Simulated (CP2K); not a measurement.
# Inner-shell spectrum of hexafluoropropene, part 2 of 2

Aim: the absorption lines of gas-phase hexafluoropropene (F K edge), atom by atom, and how they depend on functional, basis and the core-level correction.

CP2K 2026.2; core excitations of hexafluoropropene by linear-response TDDFT with core-valence separation.

So far. Step 2 (Relaxing the start structure): The optimisation converged. Bond lengths (Å): F1–C2 1.324, C2–F3 1.323, C2–C4 1.339, C4–F5 1.357, C4–C6 1.498, C6–F7 1.369, C6–F8 1.365, C6–F9 1.370.

## 4. GW2X correction, F K edge

Level of this step: core excitations by linear-response TDDFT with core-valence separation, all-electron GAPW, PBEh(45%), GW2X correction of the core level (CP2K).

Changed: GW2X switched on. The orbitals of the earlier run with this functional and basis are copied in, so most of the SCF is skipped.

Contents of run.inp:

```
&GLOBAL
  PROJECT mol
  RUN_TYPE ENERGY
  PRINT_LEVEL LOW
  PREFERRED_DIAG_LIBRARY SCALAPACK
&END GLOBAL
&FORCE_EVAL
  &DFT
    BASIS_SET_FILE_NAME EMSL_BASIS_SETS
    POTENTIAL_FILE_NAME POTENTIAL
    AUTO_BASIS RI_XAS MEDIUM
    CHARGE 0
    &MGRID
      CUTOFF 300
      REL_CUTOFF 50
      NGRIDS 5
    &END MGRID
    &QS
      METHOD GAPW
    &END QS
    &POISSON
      PERIODIC NONE
      PSOLVER WAVELET
    &END POISSON
    &SCF
      SCF_GUESS RESTART
      EPS_SCF 1.0E-07
      MAX_SCF 60
    &END SCF
    &XC
      &XC_FUNCTIONAL
        &HYB_GGA_XC_PBEH
          _BETA 0.45
        &END HYB_GGA_XC_PBEH
      &END XC_FUNCTIONAL
      &HF
        FRACTION 0.45
        &MEMORY
          MAX_MEMORY 6000
        &END MEMORY
      &END HF
    &END XC
    &XAS_TDP
      &DONOR_STATES
        DEFINE_EXCITED BY_INDEX
        ATOM_LIST 1 5 7
        STATE_TYPES 1s 1s 1s
        N_SEARCH 9
        LOCALIZE
      &END DONOR_STATES
      TAMM_DANCOFF T
      N_EXCITED 30
      GRID F 150 200
      &KERNEL
        RI_REGION 3
        &XC_FUNCTIONAL
          &HYB_GGA_XC_PBEH
            _BETA 0.45
          &END HYB_GGA_XC_PBEH
        &END XC_FUNCTIONAL
        &EXACT_EXCHANGE
          FRACTION 0.45
        &END EXACT_EXCHANGE
      &END KERNEL
      &GW2X
      &END GW2X
    &END XAS_TDP
    &LOCALIZE
    &END LOCALIZE
  &END DFT
  &SUBSYS
    &CELL
      ABC 13 13 13
      PERIODIC NONE
    &END CELL
    &TOPOLOGY
      &CENTER_COORDINATES
      &END CENTER_COORDINATES
    &END TOPOLOGY
    &COORD
      F     2.472052   -0.269989    0.749948
      C     1.354939    0.244876    0.260283
      F     1.528490    1.477618   -0.188018
      C     0.198342   -0.428471    0.237376
      F     0.155507   -1.686335    0.745932
      C    -1.104219    0.059223   -0.317856
      F    -2.065961    0.087990    0.655658
      F    -1.003960    1.312757   -0.847854
      F    -1.535189   -0.797668   -1.295470
    &END COORD
    &KIND F
      BASIS_SET aug-cc-pVDZ
      POTENTIAL ALL
    &END KIND
    &KIND C
      BASIS_SET aug-cc-pVDZ
      POTENTIAL ALL
    &END KIND
  &END SUBSYS
&END FORCE_EVAL
```

Launch:

```bash
$ OMP_NUM_THREADS=2 cp2k.psmp -i run.inp -o run.out
```

Numbers of over 12 decimals in the logs are rounded to 6 here.

The program printed:

```text
 [... SCF ...]
 Total energy:                                              -712.733293
 [...]
  # Start of calculations for donor state of type 1s for atom   5 of kind F
    The following localized MO(s) have been associated with the donor state(s)
    based on the overlap with the components of a minimal STO basis:
                                             Spin   MO index     overlap(sum)
                                                1          4          0.99741
    The next best overlap for spin 1 is 0.00000 for MO with index    1
    Mulliken population analysis retricted to the associated MO(s) yields:
                                                  Spin  MO index     charge
                                                     1         4      0.998
    - GW2X correction for donor MO with spin  1 and MO index    4:
                             iteration                convergence (eV)
                                     1                       19.312725
                                     2                        4.447607
                                     3                        0.087058
                                     4                        0.000029
      Final GW2X shift for this donor MO (eV):   6.442899
    Calculations done:
    First singlet XAS excitation energy (eV):                689.194377
    Ionization potentials for XPS (GW2X):                    693.970386
  # Start of calculations for donor state of type 1s for atom   7 of kind F
    The following localized MO(s) have been associated with the donor state(s)
    based on the overlap with the components of a minimal STO basis:
                                             Spin   MO index     overlap(sum)
                                                1          6          0.99788
    The next best overlap for spin 1 is 0.00000 for MO with index    1
    Mulliken population analysis retricted to the associated MO(s) yields:
                                                  Spin  MO index     charge
                                                     1         6      0.998
    - GW2X correction for donor MO with spin  1 and MO index    6:
                             iteration                convergence (eV)
[...]
Final GW2X shift for this donor MO (eV):   6.473993
    Calculations done:
    First singlet XAS excitation energy (eV):                689.945823
    Ionization potentials for XPS (GW2X):                    693.918373
  # Computing the RI 3-center Exchange integrals for batch    2(/   2) of 1 atoms of kind: F
  # Start of calculations for donor state of type 1s for atom   1 of kind F
    The following localized MO(s) have been associated with the donor state(s)
    based on the overlap with the components of a minimal STO basis:
                                             Spin   MO index     overlap(sum)
                                                1          2          0.99770
    The next best overlap for spin 1 is 0.00000 for MO with index    1
    Mulliken population analysis retricted to the associated MO(s) yields:
                                                  Spin  MO index     charge
                                                     1         2      0.998
    - GW2X correction for donor MO with spin  1 and MO index    2:
                             iteration                convergence (eV)
[...]
3                        0.087341
                                     4                        0.000029
      Final GW2X shift for this donor MO (eV):   6.521145
    Calculations done:
    First singlet XAS excitation energy (eV):                690.556896
    Ionization potentials for XPS (GW2X):                    694.746057
  !===========================================================================!
  !     End of TDDFPT driven X-rays absorption spectroscopy calculations      !
  !===========================================================================!
 ENERGY| Total FORCE_EVAL ( QS ) energy [hartree]           -710.237167
```

It took 38 s on 2 threads of Arm Neoverse V1, shared host; peak memory 2.3 GiB; 68 s of CPU time.

The closing ENERGY line (-710.237 Ha) differs from the SCF total energy (-712.733 Ha); it is printed after the GW2X step and isn't used here.

Against PBEh(45%) in aug-cc-pVDZ, the leading lines move by +6.52 eV (F1, to 690.56), +6.44 eV (F5, to 689.19) and +6.48 eV (F7, to 689.95).

| atom | GW2X shift (eV) | core ionisation energy (eV) | leading line (eV) | term value (eV) |
| --- | --- | --- | --- | --- |
| F1 | 6.52 | 694.75 | 690.56 | 4.19 |
| F5 | 6.44 | 693.97 | 689.19 | 4.78 |
| F7 | 6.47 | 693.92 | 689.95 | 3.97 |

## 5. Another functional, F K edge

Changed: functional from PBEh(45%) to PBE.

Contents of run.inp:

```
&GLOBAL
  PROJECT mol
  RUN_TYPE ENERGY
  PRINT_LEVEL LOW
  PREFERRED_DIAG_LIBRARY SCALAPACK
&END GLOBAL
&FORCE_EVAL
  &DFT
    BASIS_SET_FILE_NAME EMSL_BASIS_SETS
    POTENTIAL_FILE_NAME POTENTIAL
    AUTO_BASIS RI_XAS MEDIUM
    CHARGE 0
    &MGRID
      CUTOFF 300
      REL_CUTOFF 50
      NGRIDS 5
    &END MGRID
    &QS
      METHOD GAPW
    &END QS
    &POISSON
      PERIODIC NONE
      PSOLVER WAVELET
    &END POISSON
    &SCF
      SCF_GUESS ATOMIC
      EPS_SCF 1.0E-07
      MAX_SCF 60
    &END SCF
    &XC
      &XC_FUNCTIONAL
        &PBE
        &END PBE
      &END XC_FUNCTIONAL
    &END XC
    &XAS_TDP
      &DONOR_STATES
        DEFINE_EXCITED BY_INDEX
        ATOM_LIST 1 5 7
        STATE_TYPES 1s 1s 1s
        N_SEARCH 9
        LOCALIZE
      &END DONOR_STATES
      TAMM_DANCOFF T
      N_EXCITED 30
      GRID F 150 200
      &KERNEL
        RI_REGION 3
        &XC_FUNCTIONAL
          &PBE
          &END PBE
        &END XC_FUNCTIONAL
      &END KERNEL
    &END XAS_TDP
    &LOCALIZE
    &END LOCALIZE
  &END DFT
  &SUBSYS
    &CELL
      ABC 13 13 13
      PERIODIC NONE
    &END CELL
    &TOPOLOGY
      &CENTER_COORDINATES
      &END CENTER_COORDINATES
    &END TOPOLOGY
    &COORD
      F     2.472052   -0.269989    0.749948
      C     1.354939    0.244876    0.260283
      F     1.528490    1.477618   -0.188018
      C     0.198342   -0.428471    0.237376
      F     0.155507   -1.686335    0.745932
      C    -1.104219    0.059223   -0.317856
      F    -2.065961    0.087990    0.655658
      F    -1.003960    1.312757   -0.847854
      F    -1.535189   -0.797668   -1.295470
    &END COORD
    &KIND F
      BASIS_SET aug-cc-pVDZ
      POTENTIAL ALL
    &END KIND
    &KIND C
      BASIS_SET aug-cc-pVDZ
      POTENTIAL ALL
    &END KIND
  &END SUBSYS
&END FORCE_EVAL
```

The program printed:

```text
 [... SCF ...]
 Total energy:                                              -712.742810
 [...]
  # Start of calculations for donor state of type 1s for atom   5 of kind F
    The following localized MO(s) have been associated with the donor state(s)
    based on the overlap with the components of a minimal STO basis:
                                             Spin   MO index     overlap(sum)
                                                1          4          0.99653
[...]
Mulliken population analysis retricted to the associated MO(s) yields:
                                                  Spin  MO index     charge
                                                     1         2      0.997
    Calculations done:
    First singlet XAS excitation energy (eV):                661.266269
  !===========================================================================!
  !     End of TDDFPT driven X-rays absorption spectroscopy calculations      !
  !===========================================================================!
 ENERGY| Total FORCE_EVAL ( QS ) energy [hartree]           -712.742810
```

It took 56 s on 2 threads; peak memory 1.2 GiB.

Against PBEh(45%) in aug-cc-pVDZ, the leading lines move by -22.77 eV (F1, to 661.27), -22.18 eV (F5, to 660.57) and -23.04 eV (F7, to 660.43); the strength of F1's goes from 0.0110 to 0.0066. The next line of F1 over the strength cut lies 0.74 eV higher, against 0.26.

## 6. Another basis, F K edge

Changed: basis from aug-cc-pVDZ to pc-2.

Contents of run.inp:

```
&GLOBAL
  PROJECT mol
  RUN_TYPE ENERGY
  PRINT_LEVEL LOW
  PREFERRED_DIAG_LIBRARY SCALAPACK
&END GLOBAL
&FORCE_EVAL
  &DFT
    BASIS_SET_FILE_NAME EMSL_BASIS_SETS
    POTENTIAL_FILE_NAME POTENTIAL
    AUTO_BASIS RI_XAS MEDIUM
    CHARGE 0
    &MGRID
      CUTOFF 300
      REL_CUTOFF 50
      NGRIDS 5
    &END MGRID
    &QS
      METHOD GAPW
    &END QS
    &POISSON
      PERIODIC NONE
      PSOLVER WAVELET
    &END POISSON
    &SCF
      SCF_GUESS ATOMIC
      EPS_SCF 1.0E-07
      MAX_SCF 60
    &END SCF
    &XC
      &XC_FUNCTIONAL
        &HYB_GGA_XC_PBEH
          _BETA 0.45
        &END HYB_GGA_XC_PBEH
      &END XC_FUNCTIONAL
      &HF
        FRACTION 0.45
        &MEMORY
          MAX_MEMORY 6000
        &END MEMORY
      &END HF
    &END XC
    &XAS_TDP
      &DONOR_STATES
        DEFINE_EXCITED BY_INDEX
        ATOM_LIST 1 5 7
        STATE_TYPES 1s 1s 1s
        N_SEARCH 9
        LOCALIZE
      &END DONOR_STATES
      TAMM_DANCOFF T
      N_EXCITED 30
      GRID F 150 200
      &KERNEL
        RI_REGION 3
        &XC_FUNCTIONAL
          &HYB_GGA_XC_PBEH
            _BETA 0.45
          &END HYB_GGA_XC_PBEH
        &END XC_FUNCTIONAL
        &EXACT_EXCHANGE
          FRACTION 0.45
        &END EXACT_EXCHANGE
      &END KERNEL
    &END XAS_TDP
    &LOCALIZE
    &END LOCALIZE
  &END DFT
  &SUBSYS
    &CELL
      ABC 13 13 13
      PERIODIC NONE
    &END CELL
    &TOPOLOGY
      &CENTER_COORDINATES
      &END CENTER_COORDINATES
    &END TOPOLOGY
    &COORD
      F     2.472052   -0.269989    0.749948
      C     1.354939    0.244876    0.260283
      F     1.528490    1.477618   -0.188018
      C     0.198342   -0.428471    0.237376
      F     0.155507   -1.686335    0.745932
      C    -1.104219    0.059223   -0.317856
      F    -2.065961    0.087990    0.655658
      F    -1.003960    1.312757   -0.847854
      F    -1.535189   -0.797668   -1.295470
    &END COORD
    &KIND F
      BASIS_SET pc-2
      POTENTIAL ALL
    &END KIND
    &KIND C
      BASIS_SET pc-2
      POTENTIAL ALL
    &END KIND
  &END SUBSYS
&END FORCE_EVAL
```

The program printed:

```text
 [... SCF ...]
 Total energy:                                              -712.942830
 [...]
  # Start of calculations for donor state of type 1s for atom   5 of kind F
    The following localized MO(s) have been associated with the donor state(s)
    based on the overlap with the components of a minimal STO basis:
                                             Spin   MO index     overlap(sum)
                                                1          4          0.99937
[...]
Mulliken population analysis retricted to the associated MO(s) yields:
                                                  Spin  MO index     charge
                                                     1         2      1.000
    Calculations done:
    First singlet XAS excitation energy (eV):                683.311346
  !===========================================================================!
  !     End of TDDFPT driven X-rays absorption spectroscopy calculations      !
  !===========================================================================!
 ENERGY| Total FORCE_EVAL ( QS ) energy [hartree]           -712.942830
```

It took 2 min on 2 threads; peak memory 3.4 GiB.

Against PBEh(45%) in aug-cc-pVDZ, the leading lines move by -0.70 eV (F5, to 682.05) and -0.68 eV (F7, to 682.79); the strength of F5's goes from 0.0354 to 0.0371. For F1 the rule picks another line of the list in the two runs, so no shift is given. The next line of F5 over the strength cut lies 1.09 eV higher, against 1.15.

| atom | energy (eV) | states | strength, one atom |
| --- | --- | --- | --- |
| F1 (bonded to C) | 683.31 | 1 | 0.0112 |
|  | 683.69 | 1 | 0.0338 |
|  | 686.07 | 1 | 0.0072 |
|  | 688.13 | 1 | 0.0175 |
| F5 (bonded to C) | 682.05 | 1 | 0.0371 |
|  | 683.14 | 1 | 0.0064 |
|  | 686.89 | 1 | 0.0028 |
|  | 687.58 | 1 | 0.0087 |
| F7 (bonded to C), 2 alike | 682.79 | 1 | 0.0300 |
|  | 684.58 | 1 | 0.0078 |
|  | 685.72 | 1 | 0.0166 |
|  | 687.36 | 1 | 0.0089 |

## 7. A changed run, F K edge

In this try the input is made faulty on purpose, to show what that does.

Contents of run.inp:

```
&GLOBAL
  PROJECT mol
  RUN_TYPE ENERGY
  PRINT_LEVEL LOW
  PREFERRED_DIAG_LIBRARY SCALAPACK
&END GLOBAL
&FORCE_EVAL
  &DFT
    BASIS_SET_FILE_NAME EMSL_BASIS_SETS
    POTENTIAL_FILE_NAME POTENTIAL
    AUTO_BASIS RI_XAS MEDIUM
    CHARGE 0
    &MGRID
      CUTOFF 300
      REL_CUTOFF 50
      NGRIDS 5
    &END MGRID
    &QS
      METHOD GAPW
    &END QS
    &POISSON
      PERIODIC NONE
      PSOLVER WAVELET
    &END POISSON
    &SCF
      SCF_GUESS RESTART
      EPS_SCF 1.0E-07
      MAX_SCF 60
    &END SCF
    &XC
      &XC_FUNCTIONAL
        &HYB_GGA_XC_PBEH
          _BETA 0.45
        &END HYB_GGA_XC_PBEH
      &END XC_FUNCTIONAL
      &HF
        FRACTION 0.45
        &MEMORY
          MAX_MEMORY 6000
        &END MEMORY
      &END HF
    &END XC
    &XAS_TDP
      &DONOR_STATES
        DEFINE_EXCITED BY_INDEX
        ATOM_LIST 1 5 7
        STATE_TYPES 1s 1s 1s
        N_SEARCH 9
      &END DONOR_STATES
      TAMM_DANCOFF T
      N_EXCITED 30
      GRID F 150 200
      &KERNEL
        RI_REGION 3
        &XC_FUNCTIONAL
          &HYB_GGA_XC_PBEH
            _BETA 0.45
          &END HYB_GGA_XC_PBEH
        &END XC_FUNCTIONAL
        &EXACT_EXCHANGE
          FRACTION 0.45
        &END EXACT_EXCHANGE
      &END KERNEL
    &END XAS_TDP
  &END DFT
  &SUBSYS
    &CELL
      ABC 13 13 13
      PERIODIC NONE
    &END CELL
    &TOPOLOGY
      &CENTER_COORDINATES
      &END CENTER_COORDINATES
    &END TOPOLOGY
    &COORD
      F     2.472052   -0.269989    0.749948
      C     1.354939    0.244876    0.260283
      F     1.528490    1.477618   -0.188018
      C     0.198342   -0.428471    0.237376
      F     0.155507   -1.686335    0.745932
      C    -1.104219    0.059223   -0.317856
      F    -2.065961    0.087990    0.655658
      F    -1.003960    1.312757   -0.847854
      F    -1.535189   -0.797668   -1.295470
    &END COORD
    &KIND F
      BASIS_SET aug-cc-pVDZ
      POTENTIAL ALL
    &END KIND
    &KIND C
      BASIS_SET aug-cc-pVDZ
      POTENTIAL ALL
    &END KIND
  &END SUBSYS
&END FORCE_EVAL
```

The program printed:

```text
 [... SCF ...]
 Total energy:                                              -712.733293
 [...]
  # Start of calculations for donor state of type 1s for atom   5 of kind F
    The following canonical MO(s) have been associated with the donor state(s)
    based on the overlap with the components of a minimal STO basis:
                                             Spin   MO index     overlap(sum)
                                                1          4          0.99741
[...]
Mulliken population analysis retricted to the associated MO(s) yields:
                                                  Spin  MO index     charge
                                                     1         2      0.998
    Calculations done:
    First singlet XAS excitation energy (eV):                684.035754
  !===========================================================================!
  !     End of TDDFPT driven X-rays absorption spectroscopy calculations      !
  !===========================================================================!
 ENERGY| Total FORCE_EVAL ( QS ) energy [hartree]           -712.733293
```

The job ended after 34 s (2 threads; peak memory 2.1 GiB).

The input has a fault: the core orbitals of equivalent atoms are not localised. Against PBEh(45%) in aug-cc-pVDZ, the leading lines move by 0.00 eV (F1, to 684.04), 0.00 eV (F5, to 682.75) and +0.01 eV (F7, to 683.48).

The donor orbital has only 100 % of its charge on the excited atom.

| atom | energy (eV) | states | strength, one atom |
| --- | --- | --- | --- |
| F1 (bonded to C) | 684.04 | 1 | 0.0110 |
|  | 684.30 | 1 | 0.0301 |
|  | 686.25 | 1 | 0.0053 |
|  | 687.11 | 1 | 0.0156 |
| F5 (bonded to C) | 682.75 | 1 | 0.0354 |
|  | 683.90 | 1 | 0.0063 |
|  | 685.92 | 1 | 0.0041 |
|  | 686.81 | 1 | 0.0023 |
| F7 (bonded to C), 2 alike | 683.48 | 1 | 0.0288 |
|  | 685.21 | 1 | 0.0059 |
|  | 685.88 | 1 | 0.0025 |
|  | 686.28 | 1 | 0.0168 |

## 8. The F K edge level by level

| level | exact exchange (%) | F1 (eV) | F5 (eV) | F7 (eV) |
| --- | --- | --- | --- | --- |
| PBE | 0 | 661.27 | 660.57 | 660.43 |
| PBEh(45%) | 45 | 684.04 | 682.75 | 683.47 |
| PBEh(45%) + GW2X | 45 | 690.56 | 689.19 | 689.95 |

Leading lines.

## 9. Outcome

| Property | Result |
| --- | --- |
| F 1s ionisation energy, PBEh(45%) + GW2X | F1 694.75, F5 693.97 and F7 693.92 eV |
| F K edge, leading lines, PBEh(45%) + GW2X | F1 690.56 eV, F5 689.19 eV and F7 689.95 eV |

In words: At the F K edge the leading line of F1 moves from 661.3 eV (PBE) to 684.0 eV (PBEh(45%)); with GW2X it lies at 690.6 eV (PBEh(45%)). At PBEh(45%) + GW2X the leading lines run from F5 (bonded to C) to F1 (bonded to C) over 1.37 eV. Lines are vertical, at one geometry, with no vibrational structure. GW2X ionisation energies and lines can be off by 1 to 2 eV either way, and a good line position may hide errors that cancel. Atoms with the same bonds but other surroundings in this conformer are left out. These values hold no scalar relativity, about 0.7 eV for F 1s. Rydberg lines, and the discretised continuum above threshold, depend on the basis and the box.

[Banner, clock and machine lines of the logs are left out without a mark of their own.]

[Logs are printed without paths, hosts, clocks, repeated set-up lines and the standing remarks that a program may print on its own settings, such as how far it seeks lower states.]

[Hosts, paths, dates, database ids (printed as entryN), source tags and the programs' standing remarks are cut or masked in the printed files.]
